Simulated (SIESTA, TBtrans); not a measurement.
# Green-function transport: 5 atomic layers of Ge(001), Ge-terminated, between Pd(100) leads (relaxed at zero bias, lead layers held)

Aim: how much does the transmission of 5 atomic layers of Ge(001), Ge-terminated, between Pd(100) leads (relaxed at zero bias, lead layers held) hang on the level of theory, and what does each level cost? The current runs along the third cell vector; the first and last atoms are layers of the leads.

Program: SIESTA 5.4.2 and TBtrans 5.4.2. Level of theory: PBE, numerical atomic orbitals (DZP), PseudoDojo norm-conserving files converted to PSML; other levels are named step by step, in the first sound run; inputs show where later runs differ. Results are calculated unless marked as measured.

Most raw output is cut from this account.

In doubt: a PseudoDojo file used here is known to give poor structures and forces, which bears on pressures, cells, forces and phonons.

### 1. The starting structure

The cell holds 31 atoms: 26 Pd and 5 Ge. Cell: a = 3.940 Å, b = 3.940 Å, c = 33.174 Å, α = 90.0°, β = 90.0°, γ = 90.0°. Regions: left electrode layer, 8 atoms (8 Pd); scattering region, 15 atoms (10 Pd and 5 Ge); right electrode layer, 8 atoms (8 Pd). The structure's axis is c.

### 2. Relaxing the channel

Contact distances set the coupling to the leads, so they are relaxed before any transport step; the lead layers are held so that they stay copies of the electrode cell.

RELAX.fdf reads:

```
SystemLabel RELAX
NumberOfAtoms 31
NumberOfSpecies 2
%block ChemicalSpeciesLabel
  1 46 Pd
  2 32 Ge
%endblock ChemicalSpeciesLabel
LatticeConstant 1.0 Ang
%block LatticeVectors
  3.940000 0.000000 0.000000
  0.000000 3.940000 0.000000
  0.000000 0.000000 33.173640
%endblock LatticeVectors
AtomicCoordinatesFormat Ang
%block AtomicCoordinatesAndAtomicSpecies
  0.000000 0.000000 0.985000 1
  1.970000 1.970000 0.985000 1
  1.970000 0.000000 2.955000 1
  0.000000 1.970000 2.955000 1
  0.000000 0.000000 4.925000 1
  1.970000 1.970000 4.925000 1
  1.970000 0.000000 6.895000 1
  0.000000 1.970000 6.895000 1
  0.000000 0.000000 8.865000 1
  1.970000 1.970000 8.865000 1
  1.970000 0.000000 10.835000 1
  0.000000 1.970000 10.835000 1
  0.000000 0.000000 12.637221 2
  1.970000 0.000000 14.119521 2
  1.970000 1.970000 15.601820 2
  0.000000 1.970000 17.084120 2
  0.000000 0.000000 18.566420 2
  1.970000 0.000000 20.368640 1
  0.000000 1.970000 20.368640 1
  0.000000 0.000000 22.338640 1
  1.970000 1.970000 22.338640 1
  1.970000 0.000000 24.308640 1
  0.000000 1.970000 24.308640 1
  0.000000 0.000000 26.278640 1
  1.970000 1.970000 26.278640 1
  1.970000 0.000000 28.248640 1
  0.000000 1.970000 28.248640 1
  0.000000 0.000000 30.218640 1
  1.970000 1.970000 30.218640 1
  1.970000 0.000000 32.188640 1
  0.000000 1.970000 32.188640 1
%endblock AtomicCoordinatesAndAtomicSpecies
XC.Functional GGA
XC.Authors PBE
PAO.BasisSize DZP
PAO.EnergyShift 0.01 Ry
PAO.SplitNorm 0.15
Mesh.Cutoff 200 Ry
ElectronicTemperature 1200 K
Spin non-polarized
MaxSCFIterations 100
SCF.MustConverge false
SCF.DM.Tolerance 0.001
SCF.H.Tolerance 0.01 eV
SCF.Mixer.Method Pulay
SCF.Mixer.Weight 0.1
SCF.Mixer.History 8
WriteMullikenPop 1
%block kgrid.MonkhorstPack
  4 0 0 0.0
  0 4 0 0.0
  0 0 1 0.0
%endblock kgrid.MonkhorstPack
Diag.ParallelOverK true
MD.TypeOfRun Broyden
MD.Steps 14
MD.MaxForceTol 0.1 eV/Ang
MD.MaxDispl 0.15 Ang
Geometry.Must.Converge false
WriteForces true
WriteMDXmol true
%block Geometry.Constraints
  atom [1 -- 8]
  atom [24 -- 31]
%endblock Geometry.Constraints
```

Launch:

```console
OMP_NUM_THREADS=1 mpirun -n 4 siesta RELAX.fdf > relax.out
```

Run time: 11 min. Hardware: 4 MPI ranks of Arm Neoverse V2, shared host; peak memory 1.2 GiB.

Step by step:

```tsv
step	energy less that of the first step (eV)
1	0.0000
2	-0.1939
3	-0.5383
4	-0.5384
5	-0.5719
6	-0.5731
7	-0.5861
8	-0.5698
```

The atoms that moved most (Å):

```tsv
atom	dx	dy	dz	length
Ge13	0.000	0.000	-0.227	0.227
Ge17	0.000	0.000	0.227	0.227
Pd12	0.000	0.000	0.041	0.041
Pd18	0.000	0.000	-0.040	0.040
Pd10	0.000	0.000	-0.023	0.023
Ge14	0.000	0.000	-0.023	0.023
Pd11	0.000	0.000	-0.022	0.022
Ge16	0.000	0.000	0.022	0.022
```

The relaxed structure:

```cif
data_structure
_symmetry_space_group_name_H-M 'P 1'
_symmetry_Int_Tables_number 1
_cell_length_a 3.9400
_cell_length_b 3.9400
_cell_length_c 33.1736
_cell_angle_alpha 90.000
_cell_angle_beta 90.000
_cell_angle_gamma 90.000
_cell_volume 514.97
loop_
_atom_site_label
_atom_site_type_symbol
_atom_site_fract_x
_atom_site_fract_y
_atom_site_fract_z
_atom_site_occupancy
Pd1 Pd 0.00000 0.00000 0.02969 1
Pd2 Pd 0.50000 0.50000 0.02969 1
Pd3 Pd 0.50000 0.00000 0.08908 1
Pd4 Pd 0.00000 0.50000 0.08908 1
Pd5 Pd 0.00000 0.00000 0.14846 1
Pd6 Pd 0.50000 0.50000 0.14846 1
Pd7 Pd 0.50000 0.00000 0.20785 1
Pd8 Pd 0.00000 0.50000 0.20785 1
Pd9 Pd 0.00000 0.00000 0.26705 1
Pd10 Pd 0.50000 0.50000 0.26653 1
Pd11 Pd 0.50000 0.00000 0.32595 1
Pd12 Pd 0.00000 0.50000 0.32784 1
Ge13 Ge 0.00000 0.00000 0.37410 1
Ge14 Ge 0.50000 0.00000 0.42493 1
Ge15 Ge 0.50000 0.50000 0.47028 1
Ge16 Ge 0.00000 0.50000 0.51566 1
Ge17 Ge 0.00000 0.00000 0.56651 1
Pd18 Pd 0.50000 0.00000 0.61281 1
Pd19 Pd 0.00000 0.50000 0.61462 1
Pd20 Pd 0.00000 0.00000 0.67345 1
Pd21 Pd 0.50000 0.50000 0.67398 1
Pd22 Pd 0.50000 0.00000 0.73315 1
Pd23 Pd 0.00000 0.50000 0.73275 1
Pd24 Pd 0.00000 0.00000 0.79215 1
Pd25 Pd 0.50000 0.50000 0.79215 1
Pd26 Pd 0.50000 0.00000 0.85154 1
Pd27 Pd 0.00000 0.50000 0.85154 1
Pd28 Pd 0.00000 0.00000 0.91092 1
Pd29 Pd 0.50000 0.50000 0.91092 1
Pd30 Pd 0.50000 0.00000 0.97031 1
Pd31 Pd 0.00000 0.50000 0.97031 1
```

Numbers from this step:

| Property | Result |
| --- | --- |
| free energy | -107980.6008 eV |
| Fermi energy | -5.094 eV |
| orbitals | 584 |
| largest force component on a free atom | 0.08696 eV/Å |
| geometry steps | 9 |

The path lists 8 of the run's 9 geometries; the energy of the last one is missing from the table. From the first geometry to the last the energy changes by -0.593 eV.

### 3. One principal layer of the lead

This step: PBE, numerical atomic orbitals (DZP), PseudoDojo norm-conserving files converted to PSML; periodic bulk run (SIESTA 5.4.2).

System of this step: principal layer of the lead. The cell holds 8 atoms: 8 Pd. Its edges and angles: a = 3.940 Å, b = 3.940 Å, c = 7.880 Å, α = 90.0°, β = 90.0°, γ = 90.0°. The structure's axis is c.

The half-infinite leads enter through self-energies, which come from the Hamiltonian of one bulk principal layer. This run also gives the lead's Fermi level, to which the junction is matched.

ELEC.fdf reads:

```
SystemLabel ELEC
NumberOfAtoms 8
NumberOfSpecies 2
%block ChemicalSpeciesLabel
  1 46 Pd
  2 32 Ge
%endblock ChemicalSpeciesLabel
LatticeConstant 1.0 Ang
%block LatticeVectors
  3.940000 0.000000 0.000000
  0.000000 3.940000 0.000000
  0.000000 0.000000 7.880000
%endblock LatticeVectors
AtomicCoordinatesFormat Ang
%block AtomicCoordinatesAndAtomicSpecies
  0.000000 0.000000 0.985000 1
  1.970000 1.970000 0.985000 1
  1.970000 0.000000 2.955000 1
  0.000000 1.970000 2.955000 1
  0.000000 0.000000 4.925000 1
  1.970000 1.970000 4.925000 1
  1.970000 0.000000 6.895000 1
  0.000000 1.970000 6.895000 1
%endblock AtomicCoordinatesAndAtomicSpecies
XC.Functional GGA
XC.Authors PBE
PAO.BasisSize DZP
PAO.EnergyShift 0.01 Ry
PAO.SplitNorm 0.15
Mesh.Cutoff 300 Ry
ElectronicTemperature 300 K
Spin non-polarized
MaxSCFIterations 200
SCF.MustConverge true
SCF.DM.Tolerance 0.0001
SCF.H.Tolerance 0.001 eV
SCF.Mixer.Method Pulay
SCF.Mixer.Weight 0.05
SCF.Mixer.History 10
WriteMullikenPop 1
%block kgrid.MonkhorstPack
  8 0 0 0.0
  0 8 0 0.0
  0 0 12 0.0
%endblock kgrid.MonkhorstPack
Diag.ParallelOverK true
TS.HS.Save true
TS.DE.Save true
```

Launch:

```console
OMP_NUM_THREADS=1 mpirun -n 4 siesta ELEC.fdf > periodic.lead.out
```

Elapsed: 24 s, on 4 MPI ranks; peak memory 0.84 GiB.

Numbers from this step:

```yaml
free_energy: -29486.8948 eV
fermi_energy: -5.536 eV
orbitals: 152
largest_coupling_past_the_next_principal_layer: 0 eV
```

SIESTA lists orbital radii in bohr. The longest on the lead's atoms, 7.50 bohr, is 3.97 Å, so two such orbitals overlap up to 7.94 Å; the nearest atoms of layers two apart are 10.05 Å apart. The projectors of the pseudopotentials let the Hamiltonian reach a little farther than the overlap.

The open system couples each principal layer to its neighbours alone. The stored Hamiltonian has no element past the next layer.

### 4. Self-consistent junction, 0 V, case PBE, DZP, periodic

This step: PBE, numerical atomic orbitals (DZP), PseudoDojo norm-conserving files converted to PSML; periodic run of the junction (SIESTA 5.4.2).

System of this step: 5 atomic layers of Ge(001), Ge-terminated, between Pd(100) leads as built, then relaxed. The cell holds 31 atoms: 26 Pd and 5 Ge. Cell: a = 3.940 Å, b = 3.940 Å, c = 33.174 Å, α = 90.0°, β = 90.0°, γ = 90.0°. Regions: left electrode layer, 8 atoms (8 Pd); scattering region, 15 atoms (10 Pd and 5 Ge); right electrode layer, 8 atoms (8 Pd). The structure's axis is c.

The junction runs as a periodic cell, and its Hamiltonian is saved for the transmission.

DEV.fdf reads:

```
SystemLabel DEV
NumberOfAtoms 31
NumberOfSpecies 2
%block ChemicalSpeciesLabel
  1 46 Pd
  2 32 Ge
%endblock ChemicalSpeciesLabel
LatticeConstant 1.0 Ang
%block LatticeVectors
  3.940000 0.000000 0.000000
  0.000000 3.940000 0.000000
  0.000000 0.000000 33.173640
%endblock LatticeVectors
AtomicCoordinatesFormat Ang
%block AtomicCoordinatesAndAtomicSpecies
  0.000000 0.000000 0.985000 1
  1.970000 1.970000 0.985000 1
  1.970000 0.000000 2.955000 1
  0.000000 1.970000 2.955000 1
  0.000000 0.000000 4.925000 1
  1.970000 1.970000 4.925000 1
  1.970000 0.000000 6.895000 1
  0.000000 1.970000 6.895000 1
  -0.000000 0.000000 8.859015 1
  1.970000 1.970000 8.841709 1
  1.970000 0.000000 10.812870 1
  -0.000000 1.970000 10.875653 1
  -0.000000 -0.000000 12.410207 2
  1.970000 0.000000 14.096325 2
  1.970000 1.970000 15.600906 2
  0.000000 1.970000 17.106188 2
  -0.000000 0.000000 18.793237 2
  1.970000 0.000000 20.329048 1
  0.000000 1.970000 20.389132 1
  0.000000 -0.000000 22.340943 1
  1.970000 1.970000 22.358502 1
  1.970000 0.000000 24.321163 1
  0.000000 1.970000 24.307905 1
  0.000000 0.000000 26.278640 1
  1.970000 1.970000 26.278640 1
  1.970000 0.000000 28.248640 1
  0.000000 1.970000 28.248640 1
  0.000000 0.000000 30.218640 1
  1.970000 1.970000 30.218640 1
  1.970000 0.000000 32.188640 1
  0.000000 1.970000 32.188640 1
%endblock AtomicCoordinatesAndAtomicSpecies
XC.Functional GGA
XC.Authors PBE
PAO.BasisSize DZP
PAO.EnergyShift 0.01 Ry
PAO.SplitNorm 0.15
Mesh.Cutoff 300 Ry
ElectronicTemperature 300 K
Spin non-polarized
MaxSCFIterations 200
SCF.MustConverge true
SCF.DM.Tolerance 0.0001
SCF.H.Tolerance 0.001 eV
SCF.Mixer.Method Pulay
SCF.Mixer.Weight 0.05
SCF.Mixer.History 10
WriteMullikenPop 1
%block kgrid.MonkhorstPack
  8 0 0 0.0
  0 8 0 0.0
  0 0 2 0.0
%endblock kgrid.MonkhorstPack
%block TS.Elecs
  Left
  Right
%endblock TS.Elecs
%block TS.Elec.Left
  HS ELEC.TSHS
  DM-init bulk
  chemical-potential Left
  semi-inf-direction -A3
  electrode-position 1
  bulk true
  Eta 0.0001 eV
  Out-of-core true
  tbt.Out-of-core false
%endblock TS.Elec.Left
%block TS.Elec.Right
  HS ELEC.TSHS
  DM-init bulk
  chemical-potential Right
  semi-inf-direction +A3
  electrode-position end -1
  bulk true
  Eta 0.0001 eV
  Out-of-core true
  tbt.Out-of-core false
%endblock TS.Elec.Right
%block TS.ChemPots
  Left
  Right
%endblock TS.ChemPots
%block TS.ChemPot.Left
  mu V/2
  contour.eq
    begin
      C-Left
      T-Left
    end
%endblock TS.ChemPot.Left
%block TS.Contour.C-Left
  part circle
  from -110.0 eV + V/2 to -10 kT + V/2
  points 40
  method g-legendre
%endblock TS.Contour.C-Left
%block TS.Contour.T-Left
  part tail
  from prev to inf
  points 10
  method g-fermi
%endblock TS.Contour.T-Left
%block TS.ChemPot.Right
  mu -V/2
  contour.eq
    begin
      C-Right
      T-Right
    end
%endblock TS.ChemPot.Right
%block TS.Contour.C-Right
  part circle
  from -110.0 eV - V/2 to -10 kT - V/2
  points 40
  method g-legendre
%endblock TS.Contour.C-Right
%block TS.Contour.T-Right
  part tail
  from prev to inf
  points 10
  method g-fermi
%endblock TS.Contour.T-Right
TS.Elecs.Neglect.Principal true
TS.Contours.Eq.Pole 2.5 eV
%block TS.Contours.nEq
  neq
%endblock TS.Contours.nEq
%block TS.Contour.nEq.neq
  part line
  from -|V|/2 - 5 kT to |V|/2 + 5 kT
  delta 0.02 eV
  method mid-rule
%endblock TS.Contour.nEq.neq
Diag.ParallelOverK true
SaveElectrostaticPotential true
DM.UseSaveDM true
SolutionMethod diagon
TS.HS.Save true
```

Launch:

```console
OMP_NUM_THREADS=1 mpirun -n 4 siesta DEV.fdf > periodic.scf0.out
```

Wall time 7.4 min (4 MPI ranks); peak memory 1.5 GiB.

Numbers from this step:

- free energy: -107979.8852 eV
- Fermi energy: -5.162 eV
- orbitals: 584
- lead step: -0.001291 eV

This run is periodic; the leads' self-energies come in only at the next step. Counted from each run's Fermi level, the end layer's on-site energies lie 0.0013 eV from those of the bulk electrode, a small step on average.

### 5. Transmission at zero bias, case PBE, DZP, periodic

This step: PBE, numerical atomic orbitals (DZP), PseudoDojo norm-conserving files converted to PSML; Hamiltonian of the periodic cell between leads' self-energies (TBtrans 5.4.2).

T(E) comes from the Green function of the saved Hamiltonian with both leads attached, energy by energy.

TBT.fdf reads:

```
TS.Voltage 0 eV
TBT.HS DEV.TSHS
%block TBT.k
  14 0 0 0.0
  0 14 0 0.0
  0 0 1 0.0
%endblock TBT.k
%block TBT.Contour.line
  from -1.02 eV to 1.02 eV
  delta 0.04 eV
  method mid-rule
%endblock TBT.Contour.line
TBT.T.Bulk true
TBT.DOS.Gf true
TBT.T.Eig 0
TBT.Elecs.Eta 0.0001 eV
%include DEV.fdf
```

Launch:

```console
OMP_NUM_THREADS=1 mpirun -n 4 tbtrans TBT.fdf > periodic.tbt0.out
```

Run time: 6.8 min. Hardware: 4 MPI ranks; peak memory 0.24 GiB.

This step gave:

- transmission at the Fermi level: 0.4580
- open channels of the lead: 3.163
- conductance: 0.4619 G₀
- conductance per area: 2.31e14 S/m²

One spin. Transmission against energy, zero at the Fermi level:

energy (eV), transmission and a bar from the least value:
```
   -1.000      0.703 ########################
   -0.920      0.774 ############################
   -0.840      0.801 ##############################
   -0.800      0.702 ########################
   -0.720      0.670 ######################
   -0.600      0.648 ####################
   -0.560      0.680 ######################
   -0.520      0.644 ####################
   -0.440      0.630 ###################
   -0.320      0.637 ###################
   -0.240      0.575 ###############
   -0.160      0.535 #############
   -0.040      0.495 ##########
    0.000      0.458 ########
    0.040      0.431 ######
    0.160      0.433 ######
    0.240      0.336 
    0.320      0.382 ###
    0.440      0.385 ###
    0.520      0.387 ###
    0.600      0.424 ######
    0.720      0.414 #####
    0.800      0.440 #######
    0.920      0.482 #########
    1.000      0.495 ##########
```

At the mean Fermi level; k in fractions of b1, b2. Transmission by k, the first 40 of 100 rows:

```tsv
k1	k2	weight	t
-0.4286	0	0.0102	1.238
-0.3571	0	0.0102	1.263
-0.2857	0	0.0102	0.4528
-0.2143	0	0.0102	0.06509
-0.1429	0	0.0102	0.5782
-0.07143	0	0.0102	0.8369
0	0	0.005102	0.8337
0.5	0	0.005102	1.22
-0.4286	0.07143	0.0102	1.305
-0.3571	0.07143	0.0102	0.531
-0.2857	0.07143	0.0102	0.6458
-0.2143	0.07143	0.0102	0.4776
-0.1429	0.07143	0.0102	0.1029
-0.07143	0.07143	0.0102	0.9221
0	0.07143	0.0102	0.8298
0.07143	0.07143	0.0102	0.9221
0.1429	0.07143	0.0102	0.1029
0.2143	0.07143	0.0102	0.4776
0.2857	0.07143	0.0102	0.6458
0.3571	0.07143	0.0102	0.531
0.4286	0.07143	0.0102	1.305
0.5	0.07143	0.0102	1.36
-0.4286	0.1429	0.0102	0.4151
-0.3571	0.1429	0.0102	0.3618
-0.2857	0.1429	0.0102	0.6375
-0.2143	0.1429	0.0102	0.9533
-0.1429	0.1429	0.0102	0.8147
-0.07143	0.1429	0.0102	0.1701
0	0.1429	0.0102	0.5812
0.07143	0.1429	0.0102	0.1701
0.1429	0.1429	0.0102	0.8147
0.2143	0.1429	0.0102	0.9533
0.2857	0.1429	0.0102	0.6375
0.3571	0.1429	0.0102	0.3618
0.4286	0.1429	0.0102	0.4151
0.5	0.1429	0.0102	0.5651
-0.4286	0.2143	0.0102	0.188
-0.3571	0.2143	0.0102	0.08966
-0.2857	0.2143	0.0102	0.3923
-0.2143	0.2143	0.0102	0.9573
```

Mulliken DOS an atom, one spin over height of the atomic layer and energy from the Fermi level.

Ten even steps from '0' (0.09 states/eV) to '9' (1.94 states/eV), each cell a mean:
```
0000000000
0000000000
0000000000
0000000000
0000000000
0000000000
0000000000
0000000000
0000000000
1000000012
3000000035
5100000247
6200000269
7200000267
6200000256
6200000365
5200000254
5200000254
5200000253
5300000354
5300000353
5300000344
```
Columns: height of the atomic layer (Å) from 8.85 to 24.3 (not evenly spaced); rows upwards: energy from the Fermi level (eV) from -1 to 1.

One spin. The open channels of the lead by energy, zero at the Fermi level:

```tsv
energy (eV)	open channels of the lead
-1.000	4.45
-0.920	4.53
-0.800	4.30
-0.720	4.36
-0.600	4.65
-0.520	4.45
-0.440	4.55
-0.320	4.73
-0.240	4.61
-0.160	4.95
-0.040	3.65
0.000	3.16
0.040	2.69
0.160	1.98
0.240	1.47
0.320	1.19
0.440	1.31
0.520	1.31
0.600	1.29
0.720	1.33
0.800	1.33
0.920	1.45
1.000	1.45
```

One spin; device region. Density of states, device against energy, zero at the Fermi level; read off at these points:

energy (eV), density of states, device (states/eV) and a bar from the least value:
```
   -1.000        9.7 ####################
   -0.920        9.9 ####################
   -0.800        9.8 ####################
   -0.720        9.3 ###################
   -0.600        9.4 ###################
   -0.520        9.2 ##################
   -0.440       11.3 ########################
   -0.320       10.4 #####################
   -0.240       11.8 #########################
   -0.160       13.8 ##############################
   -0.040        8.9 ##################
    0.000        7.7 ###############
    0.040        7.2 #############
    0.160        4.2 ######
    0.240        2.9 ###
    0.320        2.1 #
    0.440        2.6 ##
    0.520        2.2 #
    0.600        2.0 
    0.720        2.1 #
    0.800        1.8 
    0.920        2.2 #
    1.000        2.0 #
```

The conductance is 0.462 G0. By hand: With G0 = 2e²/h = 77.48 µS, G = 0.462 × 77.48 µS = 35.8 µS, a resistance of 27.9 kΩ a cell. Per area that is a resistance of 0.00434 Ω µm², or 3.71 fΩ m² once the contact resistance of the lead's 3.189 channels (thermal mean) is taken off.

(Part 1 of 2 ends here.)

[Logs are printed without paths, hosts, clocks, repeated set-up lines and the standing remarks that a program may print on its own settings, such as how far it seeks lower states.]

[Hosts, paths, dates, database ids (printed as entryN), source tags and the programs' standing remarks are cut or masked in the printed files.]
